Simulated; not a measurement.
## Superlattices: Ga2AsP by DFT and G0W0

Wanted: a short ladder of methods on each member of a series (Ga2AsP; superlattices).

Method: PBEsol, HSE06 and G0W0, plane waves, PAW.

The structure was built from a prototype and need not be the compound's stable phase.

## (1) Set-up

It takes space group P-4m2 (No. 115, tetragonal). Conventional cell: a = 3.926 Å, b = 3.926 Å, c = 5.540 Å, α = 90.00°, β = 90.00°, γ = 90.00°. Nearest to Ga lie 2 P at 2.37 Å and 2 As at 2.43 Å. As has 4 Ga at 2.43 Å nearest. P has 4 Ga at 2.37 Å nearest. It derives from GaAs. Farther neighbours are not listed.

The structure was relaxed with PBEsol.

## (2) Ga2AsP, (GaAs)1(GaP)1 along [001]: PBEsol

Levels along a band path, at the cheap level, show where the edges lie and whether the meshes to come will hold them.

This step: DFT, PBEsol, plane waves, PAW; PAW set soft_1.

The input, input.yaml:

```yaml
crystal:
  lattice:
    - [3.9260928781, 0.0, 0.0]
    - [0.0, 3.9260928781, 0.0]
    - [0.0, 0.0, 5.5400331922]
  atoms:
    - { symbol: Ga, position: [0.0, 0.0, 0.1207339346] }
    - { symbol: As, position: [0.5, 0.0, 0.3795733141] }
    - { symbol: Ga, position: [0.5, 0.5, 0.6384126936] }
    - { symbol: P, position: [0.0, 0.5, 0.8795733141] }
kpoints:
  mp_grid: { grid: [6, 6, 4] }
  band_path:
    path:
      - [[0.0, 0.0, 0.0], [0.0, 0.5, 0.0], [0.5, 0.5, 0.0], [0.0, 0.0, 0.0], [0.0, 0.0, 0.5], [0.0, 0.5, 0.5], [0.5, 0.5, 0.5], [0.0, 0.0, 0.5]]
      - [[0.0, 0.5, 0.0], [0.0, 0.5, 0.5]]
      - [[0.5, 0.5, 0.0], [0.5, 0.5, 0.5]]
    npoints: 10
hamiltonian:
  xc: pbesol
  pseudopotentials: { kind: paw, paw: { folder: soft_1 }, xc_functional: pbe }
scf:
  occupations: { method: fermi_dirac, width: 0.02 }
  n_extra_bands: 5
output:
  eigenvalues: true
  forces: true
  stress: true
  write_density: true
  write_potential: true
  elf: true
  volumetric_format: npy
```

The run is started by

```bash
> dft run input.yaml --threads 8 --pin off --max-ram 17510MiB --backend cpu --events-out ev --progress --plain --runs-dir out
```

Numbers of over 12 decimals in the logs are rounded to 6 here.

What it wrote:

```text
scf.n_extra_bands = 5 over 23 filled bands (N_el = 46.0): the run solves 28 bands
Engine: dft, aarch64-unknown-linux-gnu
Pseudopotentials: kind: paw
Pseudopotential: Ga, paw, valence charge 13, recommended cutoff 420 eV (normal), soft_1/Ga.paw
Pseudopotential: As, paw, valence charge 15, recommended cutoff 420 eV (normal), soft_1/As.paw
Pseudopotential: P, paw, valence charge 5, recommended cutoff 420 eV (normal), soft_1/P.paw
Functional definition: PBEsol
  exchange = pbesol_x
  correlation = pbesol_c
Crystal: 4 atoms, lattice volume = 85.395 Å³
Basis set: ecut = 420 eV, 1691 PW (Γ), exchange–correlation on 54×54×80 points (8 copies of the dense FFT grid, shifted against one another)
Bands: 28, of which v1, the nominal top of the filled ones, is band 23 counted from 1 (22 counted from 0)
Symmetry: 8 space group operations
Space group: P-4m2 (ITA 115), of the structure as read, at distance tolerance 4.4e-5 Å
k-points: 30 of 144 (time reversal used)
Non-local potential: Ga, projectors of the file, l = 0: 2, l = 1: 2, l = 2: 3, l = 3: 1
Non-local potential: As, projectors of the file, l = 0: 2, l = 1: 2, l = 2: 3, l = 3: 1
Non-local potential: P, projectors of the file, l = 0: 2, l = 1: 2, l = 2: 1
PAW form: soft (Blöchl's): semilocal exchange-correlation on the pseudo side does not see the compensation charge
PAW frozen core: Ga, regenerated for the run's functional, and the local potential with it (the file was generated under x = pbe(κ = 0.804, μ = 0.219515), c = pbe(β = 0.066725))
PAW frozen core: As, regenerated for the run's functional, and the local potential with it (the file was generated under x = pbe(κ = 0.804, μ = 0.219515), c = pbe(β = 0.066725))
PAW frozen core: P, regenerated for the run's functional, and the local potential with it (the file was generated under x = pbe(κ = 0.804, μ = 0.219515), c = pbe(β = 0.066725))
PAW one-centre angular grid: Ga, 590 points (default); XC on 64 Gauss nodes
PAW one-centre angular grid: As, 590 points (default); XC on 64 Gauss nodes
PAW one-centre angular grid: P, 110 points (default); XC on 64 Gauss nodes
Initial density: superposition of atomic densities (chi_scale 0.1, normalization cell, long waves kept (reshape's long-wave potential 0.02 eV rms))
Initial wavefunctions: pseudopotential atomic-orbital guess
Functional: x = pbesol(κ = 0.804, μ = 0.123457), c = pbesol(β = 0.046)
SCF iter   1: F=—  HF=-13041.174183 eV  |F-HF|=—  |Δ(HF+E_count)|=         —  Δρ=4.48e-2  dr2=1.18e0  ethr=3.10e-3  ⟨swp⟩=7.3  Hψ=3976  notcnv=0
preconditioner: auto → Resta (q_TF=auto, 2.461 Å⁻¹)  ε∞=3.8  [insulator: Δε(μ)=1.059 eV  Ē_g=14.335 eV  σ=0.020 eV  W_gap=1.00  n_scr=20 (ndim 8)  ℏωp=24.1 eV  f_vac=0.000  D(μ)=0.00/eV (n_scr^D=0)  ε∞_Penn≈3.8]
SCF iter   2: F=—  HF=-13040.965327 eV  |F-HF|=—  |Δ(HF+E_count)|=   2.09e-1  Δρ=2.47e-2  dr2=3.54e-1  ethr=2.56e-3  ⟨swp⟩=2.0  Hψ=1202  notcnv=0  defer=29
SCF iter   3: F=—  HF=-13040.884968 eV  |F-HF|=—  |Δ(HF+E_count)|=   8.04e-2  Δρ=2.91e-3  dr2=1.17e-2  ethr=7.70e-4  ⟨swp⟩=2.6  Hψ=1148  notcnv=0  defer=29
SCF iter   4: F=—  HF=-13040.884157 eV  |F-HF|=—  |Δ(HF+E_count)|=   8.11e-4  Δρ=1.17e-3  dr2=1.88e-3  ethr=2.54e-5  ⟨swp⟩=3.0  Hψ=1691  notcnv=0  defer=29
SCF iter   5: F=—  HF=-13040.884325 eV  |F-HF|=—  |Δ(HF+E_count)|=   1.68e-4  Δρ=8.39e-4  dr2=4.12e-4  ethr=4.08e-6  ⟨swp⟩=2.0  Hψ=1622  notcnv=0  defer=29
SCF iter   6: F=—  HF=-13040.884601 eV  |F-HF|=—  |Δ(HF+E_count)|=   2.77e-4  Δρ=2.20e-4  dr2=4.59e-5  ethr=8.96e-7  ⟨swp⟩=2.0  Hψ=1376  notcnv=0  defer=29
SCF iter   7: F=—  HF=-13040.884580 eV  |F-HF|=—  |Δ(HF+E_count)|=   2.19e-5  Δρ=6.68e-5  dr2=2.60e-6  ethr=9.98e-8  ⟨swp⟩=2.0  Hψ=1530  notcnv=0  defer=29
SCF iter   8: F=—  HF=-13040.884587 eV  |F-HF|=—  |Δ(HF+E_count)|=   7.18e-6  Δρ=2.14e-5  dr2=2.52e-7  ethr=5.65e-9  ⟨swp⟩=2.0  Hψ=1351  notcnv=0  defer=29
SCF iter   9: F=-13040.884587 eV  HF=-13040.884587 eV  |F-HF|=6.22e-9  |Δ(HF+E_count)|=   5.60e-7  Δρ=3.08e-6  dr2=7.03e-9  ethr=2.17e-10  ⟨swp⟩=15.3  Hψ=6315  notcnv=0
SCF 1 converged in 9 iterations: F = -13040.884587 eV  dr2 = 7.03e-9
[...]
NSCF: frozen V_eff on 93 k-points
SCF converged after 9 iterations
Free energy (F): -13040.884587 eV
Harris-Foulkes:  -13040.884587 eV  (|F-HF|=6.22e-9)
Internal energy: -13040.884587 eV  (E = F + TS)
E sigma→0 (E₀):  -13040.884587 eV
Fermi energy:    7.999306 eV
--- Per-component energies (eV) ---
  E_band       = -383.943562
  E_kinetic    = 390.607799
  E_local      = -5529.817258  (includes V_loc(G=0)·N_el)
  E_nonlocal   = -543.275904
  E_hartree    = 3240.854721
  E_xc         = -268.024258
  E_vxc        = -247.220230  (∫ρ·V_xc dr)
  E_paw        = -6418.938481  (= ΣΔE_a)
  E_vpaw       = -935.946504  (= ΣTr[D̂ρ^β])
  E_aug_tail   = -0.000429  (compensation charges beyond the density's cutoff)
  E_ewald      = -3915.029262
  E_core_change = 2.738485  (= ΣΔE_core)
  E_smearing   = -0.000000  (= −TS)
  E_closure    = 0.000000  (closes the sum)
  Σ components = -13040.884587   (vs F -13040.884587, Δ=0.00e0)
--- Forces (eV/Å), atoms counted from 1 ---
  atom   1  Ga     0.00000000     0.00000000    -0.00422018
  atom   2  As    -0.00000000     0.00000000     0.00000000
  atom   3  Ga     0.00000000     0.00000000     0.00422018
  atom   4  P     -0.00000000     0.00000000     0.00000000
  max |Σ_I F_I| component: 5.29e-17 eV/Å
--- Stress (GPa, compression-positive) ---
       -0.045725       0.000000      -0.000000
        0.000000      -0.045725       0.000000
       -0.000000       0.000000      -0.029670
  P = ⅓ Tr σ = -0.0404 GPa (-0.404 kbar)
--- Band table (eV; the first three rows and the last of 30) ---
  k-point 0: bands = [... 19 lower, 4.6978, 7.4478, 7.4711, 7.4711, 8.5107, 8.8934, 9.0276, 11.2081, ... 1 higher]
  k-point 1: bands = [... 19 lower, 4.9482, 5.6731, 6.8164, 6.8164, 8.8392, 9.6573, 10.1429, 10.6932, ... 1 higher]
  k-point 2: bands = [... 19 lower, 5.4710, 5.4710, 5.9893, 5.9893, 9.2049, 9.5844, 10.8293, 10.9595, ... 1 higher]
  k-point 29: bands = [... 19 lower, 3.8434, 3.8434, 3.9945, 4.0174, 12.0370, 12.1213, 12.1742, 12.1742, ... 1 higher]
```

The job ended after 2.4 s (8 threads of Arm Neoverse V2, shared host; peak memory 0.49 GiB; 17 s of CPU time).

Numbers from this step:

- pressure: -0.04037 GPa
- filled bands: 23
- gap: 1.040 eV
- valence top at: Γ
- conduction bottom at: Γ
- least direct gap: 1.040 eV

The gap is direct, at Γ.

## (3) Ga2AsP, (GaAs)1(GaP)1 along [001]: G0W0

G0W0 replaces the xc potential by the self-energy, built once from these orbitals. Only a window of levels is corrected, while the sums run over the empty bands that the input names. This step takes PAW set soft_1 files.

This step: G0W0 on PBEsol, plane waves, PAW; PAW set soft_1.

input.yaml, the sections that differ from step 2:

```yaml
kpoints:
  mp_grid: { grid: [4, 4, 4] }
scf:
  occupations: { method: fixed }
gw:
  n_empty_bands: 165
  ecut_chi: 90.0
  qp_bands: [v2, c2]
  qp_kpoints: band_edges
  screening: { model: contour_deformation }
# crystal, hamiltonian: as in step 2
# output: removed
```

What it wrote:

```text
[...]
Crystal: 4 atoms, lattice volume = 85.395 Å³
Basis set: ecut = 420 eV, 1691 PW (Γ)
Bands: 28, of which v1, the nominal top of the filled ones, is band 23 counted from 1 (22 counted from 0)
Symmetry: 8 space group operations
[...]
k-points: 18 of 64 (time reversal used)
[...]
SCF iter   1: F=—  HF=-13041.082104 eV  |F-HF|=—  |Δ(HF+E_count)|=         —  Δρ=4.54e-2  dr2=1.21e0  ethr=3.10e-3  ⟨swp⟩=5.1  Hψ=1918  notcnv=0  defer=47
[...]
SCF iter   9: F=-13040.782541 eV  HF=-13040.782541 eV  |F-HF|=7.26e-9  |Δ(HF+E_count)|=   5.53e-7  Δρ=3.34e-6  dr2=6.94e-9  ethr=2.17e-10  ⟨swp⟩=10.3  Hψ=2301  notcnv=0
SCF 1 converged in 9 iterations: F = -13040.782541 eV  dr2 = 6.94e-9
[...]
NSCF: frozen V_eff on 18 k-points
G₀W₀ screening: q 1/18
[... further progress lines ...]
SCF converged after 9 iterations
Free energy (F): -13040.782541 eV
[...]
Internal energy: -13040.782541 eV  (E = F + TS)
E sigma→0 (E₀):  -13040.782541 eV
Fermi energy:    7.487566 eV
[...]
--- Band table (eV; the first three rows and the last of 18) ---
  k-point 0: bands = [... 19 lower, 4.7093, 7.4597, 7.4876, 7.4876, 8.5208, 8.8977, 9.0343, 11.2123, ... 1 higher]
  k-point 1: bands = [... 19 lower, 4.9599, 5.6841, 6.8308, 6.8308, 8.8442, 9.6624, 10.1529, 10.6992, ... 1 higher]
  k-point 2: bands = [... 19 lower, 5.4830, 5.4830, 6.0023, 6.0023, 9.2102, 9.5888, 10.8367, 10.9667, ... 1 higher]
  k-point 17: bands = [... 19 lower, 3.8545, 3.8545, 4.0007, 4.0252, 12.0463, 12.1293, 12.1859, 12.1859, ... 1 higher]
--- G₀W₀: contour deformation, 7 samples at zero and on the imaginary axis and 1 off it, 64 q-points, 165 empty bands' worth ---
  eigenvalues of the whole cell's RPA ε∞ on this k-mesh (on a slab, of 1 + 4πα/V) = 19.0836, 22.1739, 22.1739; static W/v taken at q = 0 is 0.046312
  bands read: the sum over 188 bands ends inside a degenerate multiplet in 5 slots, whose members it reads at an even weight; the widest, k=0: bands 188 to 189 (counted from 1) at 1/2 each
  gw.qp_kpoints: band_edges: 8 of 18 stored k-points solved, in 1 pass; an edge of the gap read off the rows below is read off those points alone
    valence top: of the k-points left out ik 4 came nearest to being solved in a further pass, in band 23 (counted from 1, as in the quasiparticle table): it holds the edge there only if its correction is more favourable than any solved in that band by at least 0.658 eV; those differ by 0.087 eV
    conduction bottom: of the k-points left out ik 4 came nearest to being solved in a further pass, in band 24 (counted from 1, as in the quasiparticle table): it holds the edge there only if its correction is more favourable than any solved in that band by at least 0.519 eV; those differ by 0.375 eV
    ik  band        ε_KS         Σx   Σc(E_QP)       V_xc       Z   E_QP_lin       E_QP  E_QP is
     0    22      7.4876   -17.0917     1.3373   -15.4159  0.7620     7.1466     7.1491  root
     0    23      7.4876   -17.0917     1.3373   -15.4159  0.7620     7.1466     7.1491  root
     0    24      8.5208   -10.9285    -3.8350   -15.2733  0.7722     9.0369     9.0306  root
     0    25      8.8977    -7.2368    -3.8124   -11.2291  0.7827     9.0783     9.0776  root
     1    22      6.8308   -16.4733     1.4905   -14.6244  0.7582     6.4695     6.4725  root
     1    23      6.8308   -16.4733     1.4905   -14.6244  0.7582     6.4695     6.4725  root
     1    24      8.8442    -7.4189    -3.8145   -11.4316  0.7773     9.0432     9.0424  root
     1    25      9.6624    -7.2452    -4.0853   -11.5551  0.7716     9.8882     9.8870  root
[...]
15    22      4.7597   -15.7794     2.1758   -13.1812  0.7352     4.3318     4.3374  root
    15    23      4.8721   -15.7764     2.0547   -13.2966  0.7422     4.4413     4.4470  root
    15    24      8.6276    -7.0691    -3.6514   -10.8553  0.7845     8.7627     8.7623  root
    15    25      9.1101    -8.0496    -3.7559   -12.0341  0.7777     9.3398     9.3387  root
```

Run time: 31 s. Hardware: 8 threads; peak memory 1.3 GiB.

This step gave:

```yaml
bands_summed: 188
rpa_eps_infinity_on_this_mesh_eigenvalues: 19.08, 22.17, 22.17
plane_waves_in_the_screening_matrix: 157
q_points_in_the_mesh: 64
g0w0_gap_on_the_mesh: 1.613 eV
k_of_the_valence_top: 0, 0, 0
k_of_the_conduction_bottom: -0.5, -0.5, 0
starting_gap_on_the_mesh: 1.033 eV
z_at_the_valence_top: 0.7620
z_at_the_conduction_bottom: 0.7845
least_direct_g0w0_gap_on_the_computed_points: 1.882 eV
```

The gap on the mesh goes from 1.03 eV to 1.61 eV, a correction of +0.58 eV, though a band edge has moved to another state.

## (4) Ga2AsP, (GaAs)1(GaP)1 along [001]: HSE06

The screened hybrid is the usual rung above semilocal functionals: a quarter of exact exchange, cut off beyond a few ångström.

This step: DFT, HSE06, plane waves, PAW; PAW set soft_1.

The input, input.yaml:

```yaml
crystal:
  lattice:
    - [3.9260928781, 0.0, 0.0]
    - [0.0, 3.9260928781, 0.0]
    - [0.0, 0.0, 5.5400331922]
  atoms:
    - { symbol: Ga, position: [0.0, 0.0, 0.1207339346] }
    - { symbol: As, position: [0.5, 0.0, 0.3795733141] }
    - { symbol: Ga, position: [0.5, 0.5, 0.6384126936] }
    - { symbol: P, position: [0.0, 0.5, 0.8795733141] }
kpoints:
  mp_grid: { grid: [4, 4, 4] }
  band_path:
    path:
      - [0.0, 0.0, 0.0]
      - [0.0, 0.5, 0.0]
      - [0.5, 0.5, 0.0]
      - [0.0, 0.0, 0.5]
      - [0.0, 0.5, 0.5]
      - [0.5, 0.5, 0.5]
    npoints: 1
hamiltonian:
  xc: hse06
  pseudopotentials: { kind: paw, paw: { folder: soft_1 } }
scf:
  occupations: { method: fixed }
  n_extra_bands: 5
output:
  eigenvalues: true
```

What it wrote:

```text
[...]
davidson cushion auto → on  (no smearing: the cushion is to keep the highest requested band from converging to the state above it; pin scf.eigensolver.cushion to override)
Crystal: 4 atoms, lattice volume = 85.395 Å³
Basis set: ecut = 420 eV, 1691 PW (Γ)
Bands: 28, of which v1, the nominal top of the filled ones, is band 23 counted from 1 (22 counted from 0)
Symmetry: 8 space group operations
[...]
k-points: 18 of 64 (time reversal used)
[...]
SCF iter   1: F=—  HF=-13179.405614 eV  |F-HF|=—  |Δ(HF+E_count)|=         —  Δρ=4.53e-2  dr2=1.24e0  ethr=1.00e-1  ⟨swp⟩=5.2  Hψ=1499  notcnv=0
[...]
SCF iter   5: F=-13179.257241 eV  HF=-13179.257227 eV  |F-HF|=1.36e-5  |Δ(HF+E_count)|=   2.46e-4  Δρ=5.36e-4  dr2=9.75e-5  ethr=2.59e-6  ⟨swp⟩=3.2  Hψ=1390  notcnv=0
SCF 1 stopped early in 5 iterations: F = -13179.257241 eV  dr2 = 9.75e-5
[...]
hybrid SCF converged: 2 outer / 11 inner (+5 warm-up), last move |dexx| = 2.77e-6 eV, tail = 4.02e-7 eV
Stability not checked: this state was not tested for a lower state beside it, because the functional holds exact exchange (a hybrid, or Hartree-Fock), whose exchange loop this test does not read (fock_operator; see scf.lower_state_search)
Free energy (F): -13182.100137 eV
Frozen-core exchange: fock
[...]
Internal energy: -13182.100137 eV  (E = F + TS)
E sigma→0 (E₀):  -13182.100137 eV
Fermi energy:    7.161837 eV
[...]
--- Band table (eV; the first three rows and the last of 18) ---
  k-point 0: bands = [... 19 lower, 4.1565, 7.1551, 7.1618, 7.1618, 9.1543, 9.4162, 9.5372, 11.7900, ... 1 higher]
  k-point 1: bands = [... 19 lower, 4.4320, 5.4145, 6.4784, 6.4784, 9.3118, 10.1919, 10.7937, 11.2644, ... 1 higher]
  k-point 2: bands = [... 19 lower, 5.0002, 5.0002, 5.5913, 5.5913, 9.7395, 10.0791, 11.4755, 11.6022, ... 1 higher]
  k-point 17: bands = [... 19 lower, 3.2704, 3.2704, 3.4445, 3.5121, 12.6066, 12.6840, 12.9667, 12.9667, ... 1 higher]
```

Elapsed: 21 s, on 8 threads; peak memory 1.9 GiB; 2.3 min of CPU time.

Numbers from this step:

- gap: 1.891 eV
- valence top at: Γ
- conduction bottom at: M
- least direct gap: 1.993 eV
- exact-exchange fraction: 0.25

The gap stands +0.85 eV against PBEsol, and the conduction bottom moves to (0.500, 0.500, 0.000).

## (5) Ga2AsP, (GaAs)1(GaP)1 along [001]: PBEsol+SOC

The many-body steps leave out spin-orbit coupling, so its effect is taken from a two-component run, with twice the bands.

This step: DFT, PBEsol with spin-orbit coupling, plane waves, PAW; PAW set soft_1.

input.yaml, as its differences from that of step 4:

```diff
@@ -11,3 +11,3 @@
 kpoints:
-  mp_grid: { grid: [4, 4, 4] }
+  mp_grid: { grid: [6, 6, 4] }
   band_path:
@@ -22,8 +22,13 @@
 hamiltonian:
-  xc: hse06
-  pseudopotentials: { kind: paw, paw: { folder: soft_1 } }
+  xc: pbesol
+  pseudopotentials: { kind: paw_fr, paw: { folder: soft_1 }, xc_functional: pbe }
 scf:
-  occupations: { method: fixed }
-  n_extra_bands: 5
+  occupations: { method: fermi_dirac, width: 0.02 }
+  n_extra_bands: 10
+magnetization:
+  noncollinear: true
+  spin_orbit: true
 output:
   eigenvalues: true
+  forces: true
+  stress: true
```

What it wrote:

```text
[...]
non-collinear run that drives no moment, with spin-orbit: no starting moment large enough to seed its density (crystal.atoms[].spin), no starting occupations that ask for one, no magnetisation constraint and no magnetic field, so the semilocal B_xc is pinned to zero
Crystal: 4 atoms, lattice volume = 85.395 Å³
Basis set: ecut = 420 eV, 1691 PW (Γ), exchange–correlation on 54×54×80 points (8 copies of the dense FFT grid, shifted against one another)
Bands: 56, of which v1, the nominal top of the filled ones, is band 46 counted from 1 (45 counted from 0)
Symmetry: 8 space group operations + 8 with time reversal
[...]
k-points: 30 of 144 (time reversal used)
Projection manifold: j_resolved (fully-relativistic pseudo-atomic orbitals)
[...]
--- Forces (eV/Å), atoms counted from 1 ---
  atom   1  Ga     0.00000000     0.00000000    -0.00421298
  atom   2  As    -0.00000000     0.00000000     0.00000000
  atom   3  Ga     0.00000000     0.00000000     0.00421298
  atom   4  P     -0.00000000     0.00000000     0.00000000
  max |Σ_I F_I| component: 2.60e-17 eV/Å
--- Stress (GPa, compression-positive) ---
       -0.059529       0.000000      -0.000000
        0.000000      -0.059529       0.000000
       -0.000000       0.000000      -0.042327
  P = ⅓ Tr σ = -0.0538 GPa (-0.538 kbar)
--- Band table (eV; the first three rows and the last of 30) ---
  k-point 0: bands = [... 42 lower, 7.5257, 7.5257, 7.5469, 7.5469, 8.5113, 8.5113, 8.8934, 8.8934, ... 6 higher]
  k-point 1: bands = [... 42 lower, 6.7618, 6.7618, 6.8697, 6.8697, 8.8389, 8.8389, 9.6569, 9.6569, ... 6 higher]
  k-point 2: bands = [... 42 lower, 5.9329, 5.9329, 6.0413, 6.0413, 9.2041, 9.2041, 9.5835, 9.5835, ... 6 higher]
  k-point 29: bands = [... 42 lower, 3.9770, 3.9770, 4.0371, 4.0371, 12.0029, 12.0029, 12.1203, 12.1203, ... 6 higher]
[key lines of the parts left out:]
SCF converged after 9 iterations
Magnetization: |M| = 0.0000 μB,  M = (+0.0000, +0.0000, +0.0000) μB
Free energy (F): -13041.160508 eV
Fermi energy:    8.032025 eV
```

Wall time 7.7 s (8 threads); peak memory 1.1 GiB.

Numbers from this step:

| Quantity | Value |
| --- | --- |
| pressure | -0.05379 GPa |
| gap | 0.9643 eV |
| valence top at | Γ |
| conduction bottom at | Γ |
| least direct gap | 0.9643 eV |

The gap stands −0.08 eV against PBEsol.

(Part 1 of 3 ends here.)

[Paths, hosts, dates, memory and timing lines, banners, echoed tables and standing remarks are left out of the program output.]

[Logs are printed without paths, hosts, clocks, repeated set-up lines and the standing remarks that a program may print on its own settings, such as how far it seeks lower states.]

[Runs of the session that timed out or met a known fault of the program may be left out.]

[Cells called generated may have been cut or substituted from an entry of the Crystallography Open Database or the Materials Project.]

[Hosts, paths, dates, database ids (printed as entryN), source tags and the programs' standing remarks are cut or masked in the printed files.]
